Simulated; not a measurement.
# Splitting and covalency of the e_g levels at the R point in a cubic RbPdCl₃ model cell, with the bond-length scaling of the p–d hopping

In a cubic halide perovskite with Pd²⁺ on the octahedral site, the two highest d electrons occupy the σ-antibonding e_g band. The width of that band measures how strongly the electrons are shared with chlorine, and its response to bond length shows what strain would do. Three things are asked here: how far the bonding and antibonding e_g levels split at R, the corner of the Brillouin zone, how covalent the upper one is, and how the hopping behind both changes with the Pd–Cl distance.

The cell is a model: the ideal cubic structure, relaxed without spin polarisation and not necessarily a known phase. Pd²⁺ usually prefers square-planar coordination in chlorides. Levels and hoppings were obtained by projecting computed LDA bands onto Pd d and Cl p orbitals. Energies are counted from the Fermi level.

| quantity | symbol | value | unit | origin |
| --- | --- | --- | --- | --- |
| metal-anion distance | $d$ | 2.412 | Å | from the cell |
| on-site level of the e_g orbitals, from the Fermi level | $\varepsilon_d$ | −1.938 | eV | computed [1] |
| on-site level of the anion p orbital along the bond | $\varepsilon_{p\sigma}$ | −3.482 | eV | computed [1] |
| size of the hopping z² to p_z along z | $∣V_{pd\sigma}∣$ | 1.519 | eV | computed [1] |
| size of the hopping t₂g to p across the bond | $∣V_{pd\pi}∣$ | 0.6719 | eV | computed [1] |
| size of the hopping between bond-directed p orbitals of neighbouring anions | $t_{pp}$ | 0.4568 | eV | computed [1] |
| left out of the model: hopping between bond-directed p orbitals one lattice constant apart along their axis (at R it adds −2 times this) | $t_{pp}'$ | −0.0905 | eV | computed [1] |
| metal-anion distance in a cell of changed volume | $d'$ | 2.459 | Å | from the cell |

[1] Computed: unnamed code, constrained RPA on LDA, plane waves, PAW.

## A student's solution (it contains a mistake)

> At R the p orbitals directed along the bonds mix with each other. Their e_g combination lies at
>
> $$\varepsilon_p'=\varepsilon_{p\sigma}+4t_{pp}=-3.482+4\times0.4568=-1.655\ \text{eV}.$$
>
> Half the difference between the d and p levels is
>
> $$\delta=\frac{\varepsilon_d-\varepsilon_p'}{2}=\frac{-1.938+1.655}{2}=-0.1415\ \text{eV}.$$
>
> The z² orbital points along z, so it couples to the two anions on that axis. Their Bloch sum gives $2V_{pd\sigma}\sin(ka/2)$, which is $2V_{pd\sigma}$ at R. The squared coupling is $4V_{pd\sigma}^2$, and half the splitting is
>
> $$\rho=\sqrt{(-0.1415)^2+4\times1.519^2}=3.041\ \text{eV}.$$
>
> The levels are split by $2\rho$, about 6.1 eV.

## The collar of z² and cubic symmetry

*Tutor's comments.* The first two lines are right. The error is in the coupling: z² also has a collar in the xy plane, which overlaps the four anions there with half the amplitude and the opposite sign.

The other e_g orbital would have exposed this. The orbital x²−y² couples to p along x and along y with amplitude $\sqrt3\,V_{pd\sigma}/2$, so its squared coupling at R is $2\times4\times\tfrac34\,V_{pd\sigma}^2=6V_{pd\sigma}^2$. With $4V_{pd\sigma}^2$ for z², the two orbitals would split at R, where cubic symmetry keeps them degenerate.

## From Bloch sums to two levels

The starting point is the Schrödinger equation in a basis of orthogonal Bloch sums. Only p–d hopping to the nearest anions is kept, and p–p hopping only between neighbouring anions on perpendicular bonds. The Slater–Koster rules give $V_{pd\sigma}$ between z² and p along z, and $-V_{pd\sigma}/2$ along x and y. A p orbital is odd, so the two anions on an axis combine to

$$|H_{z^2,j}|=2|V_j|\,\left|\sin(k_ja/2)\right|,\qquad V_j=V_{pd\sigma}\left(-\tfrac12,-\tfrac12,1\right).$$

At Γ the sines vanish and the e_g level stays at $\varepsilon_d$. At R each sine is one, and the squared coupling is

$$4V_{pd\sigma}^2\left(1+\tfrac14+\tfrac14\right)=6V_{pd\sigma}^2 .$$

The three bond-directed p states are coupled pairwise at R by $-4t_{pp}$. Their a₁g combination drops by $8t_{pp}$ and the e_g pair rises by $4t_{pp}$. Each d orbital meets one partner from this pair, which leaves

$$E_\pm=\frac{\varepsilon_d+\varepsilon_p'}{2}\pm\rho,\qquad \rho=\sqrt{\delta^2+6V_{pd\sigma}^2}.$$

## Levels and covalency at R

With the full coupling,

$$\rho=\sqrt{(-0.1415)^2+6\times1.519^2}=3.723\ \text{eV},$$

$$E_+=\frac{-1.938-1.655}{2}+3.723=1.926\ \text{eV},$$

$$E_-=\frac{-1.938-1.655}{2}-3.723=-5.519\ \text{eV}.$$

The splitting is $2\times3.723=7.446$ eV. The σ* band, measured from Γ to R, has the width

$$W_{\sigma^*}=E_+-\varepsilon_d=1.926+1.938=3.864\ \text{eV}.$$

The d weight of the antibonding state is

$$w_d=\frac12\left(1+\frac{\delta}{\rho}\right)=\frac12\left(1-\frac{0.1415}{3.723}\right)=0.481.$$

Equal d and p levels would give exactly one half, so the state is almost as covalent as two levels can make it. On site, d lies above p; only the p dispersion reverses the order at R. Since $w_d$ moves by roughly 0.13 per eV of $\delta$, and neglected hoppings shift the levels by tenths of an eV, the model alone does not settle which partner has the majority; the comparison with the full bands will.

The ratio $|V_{pd\sigma}/V_{pd\pi}|=1.519/0.6719=2.26$ shows how much weaker the sideways hopping of the t₂g orbitals is.

## The hopping on a longer bond

Harrison's argument treats the anion p state near the metal as a wave with wavenumber of order $1/d$, spread over a volume of order $d^3$. Its amplitude scales as $d^{-3/2}$, and the part with d symmetry about the metal brings a factor $d^{-2}$. Hence $V_{pd}\propto d^{-7/2}$, and in the expanded cell

$$|V'_{pd\sigma}|=1.519\left(\frac{2.412}{2.459}\right)^{7/2}=1.420\ \text{eV},$$

$$\delta V=1.420-1.519=-0.0990\ \text{eV}.$$

## Comparison with the full LDA bands

The reference levels are Kohn–Sham levels solved directly; the reference hopping comes from a new projection at the larger volume. Because the parameters were projected from the same bands, the level comparison tests the truncation to near neighbours, not LDA or the non-magnetic constraint.

| quantity | by hand | reference | unit | hand value less reference |
| --- | --- | --- | --- | --- |
| antibonding e_g level at R, against the Kohn-Sham level solved directly | 1.926 | 2.466 (a) | eV | −0.540 |
| bonding e_g level at R | −5.519 | −5.540 (a) | eV | +0.021 |
| splitting | 7.446 | 8.006 (a) | eV | −0.56 (−7.0 %) |
| antibonding level at R less the e_g level at Γ | 3.864 | 4.310 (a) | eV | −0.446 (−10.3 %) |
| hopping at the changed volume, against a new projection there | 1.420 | 1.403 (a) | eV | +0.017 (+1.2 %) |
| change of the hopping | −0.0990 | −0.116 (a) | eV | +0.0170 (+14.7 %) |

(a) Full calculation, as in [1].

The bonding level agrees to 0.021 eV, but through cancellation. By symmetry there is only one e_g p partner per d orbital at R, so hoppings of any range still give a two-level problem, provided the projected orbitals reproduce both levels. The misses then separate into two parts.

- **Diagonal levels.** The sum $E_++E_-$ equals the sum of the two diagonal levels, and it is about 0.52 eV too low. The omitted $t_{pp}'$ raises the p level by about 0.18 eV, roughly a third of this. Direct d–d hopping does not help: the full bands put the e_g level at Γ about 0.09 eV above $\varepsilon_d$, and the shift due to neighbouring metals changes sign at R, where it lowers the d level. The rest must therefore come from further p–p hopping. With p raised and d lowered, chlorine keeps a slight majority in the antibonding state.
- **Coupling.** The splitting is 0.56 eV too small. Because $\delta$ enters $\rho$ only as a square beside a much larger term, level shifts of a few tenths of an eV change the splitting by only hundredths. Most of the shortfall must therefore lie in the p–d coupling, which points to hopping to anions beyond the first shell.

Each part puts the antibonding level too low by nearly 0.3 eV. For the bonding level they act in opposite directions.

For the stretched bond, the 1.2 % agreement in the hopping itself says little, because most of that value is the input. The change is the real test, and the law makes the fall about 15 % too small. For so small a stretch the fall is nearly proportional to the exponent, so these bands ask for an exponent near 4. A muffin-tin p orbital of fixed size, with a tail of zero kinetic energy, would give just that: the tail falls as $r^{-2}$, and the part with d symmetry about the metal then goes as $d^{-4}$. That this is the cause here is a conjecture.

The e_g levels at R thus split by about 7.4 eV in the model and 8.0 eV in the full bands. The antibonding state is close to an equal mixture of Pd d and Cl p, with chlorine slightly ahead, and the hopping falls somewhat faster than $d^{-7/2}$.

## A neighbouring level without d character

The same p–p coupling fixes the a₁g combination at R, which has no Pd d partner. Comparing its predicted level with the full bands would test the p–p hoppings alone. It would also help to separate the omitted hoppings between parallel bonds, which shift the a₁g and e_g combinations alike, from those between perpendicular bonds, which do not.

Wall times in the study that this comes from, which may hold more runs than are used here (LDA, RbPdCl3, 5 atoms, cutoff 420 eV), all on 4 threads of AMD EPYC 9R45 (Zen 5), shared host:

| run | k-mesh | screening k-mesh | runs | wall time |
| --- | --- | --- | --- | --- |
| cell relaxation | 4×4×4 | – | 1 | 2.8 s |
| SCF and constrained RPA | 6×6×6 | 4×4×4 | 2 | 2.2 to 2.3 min each |
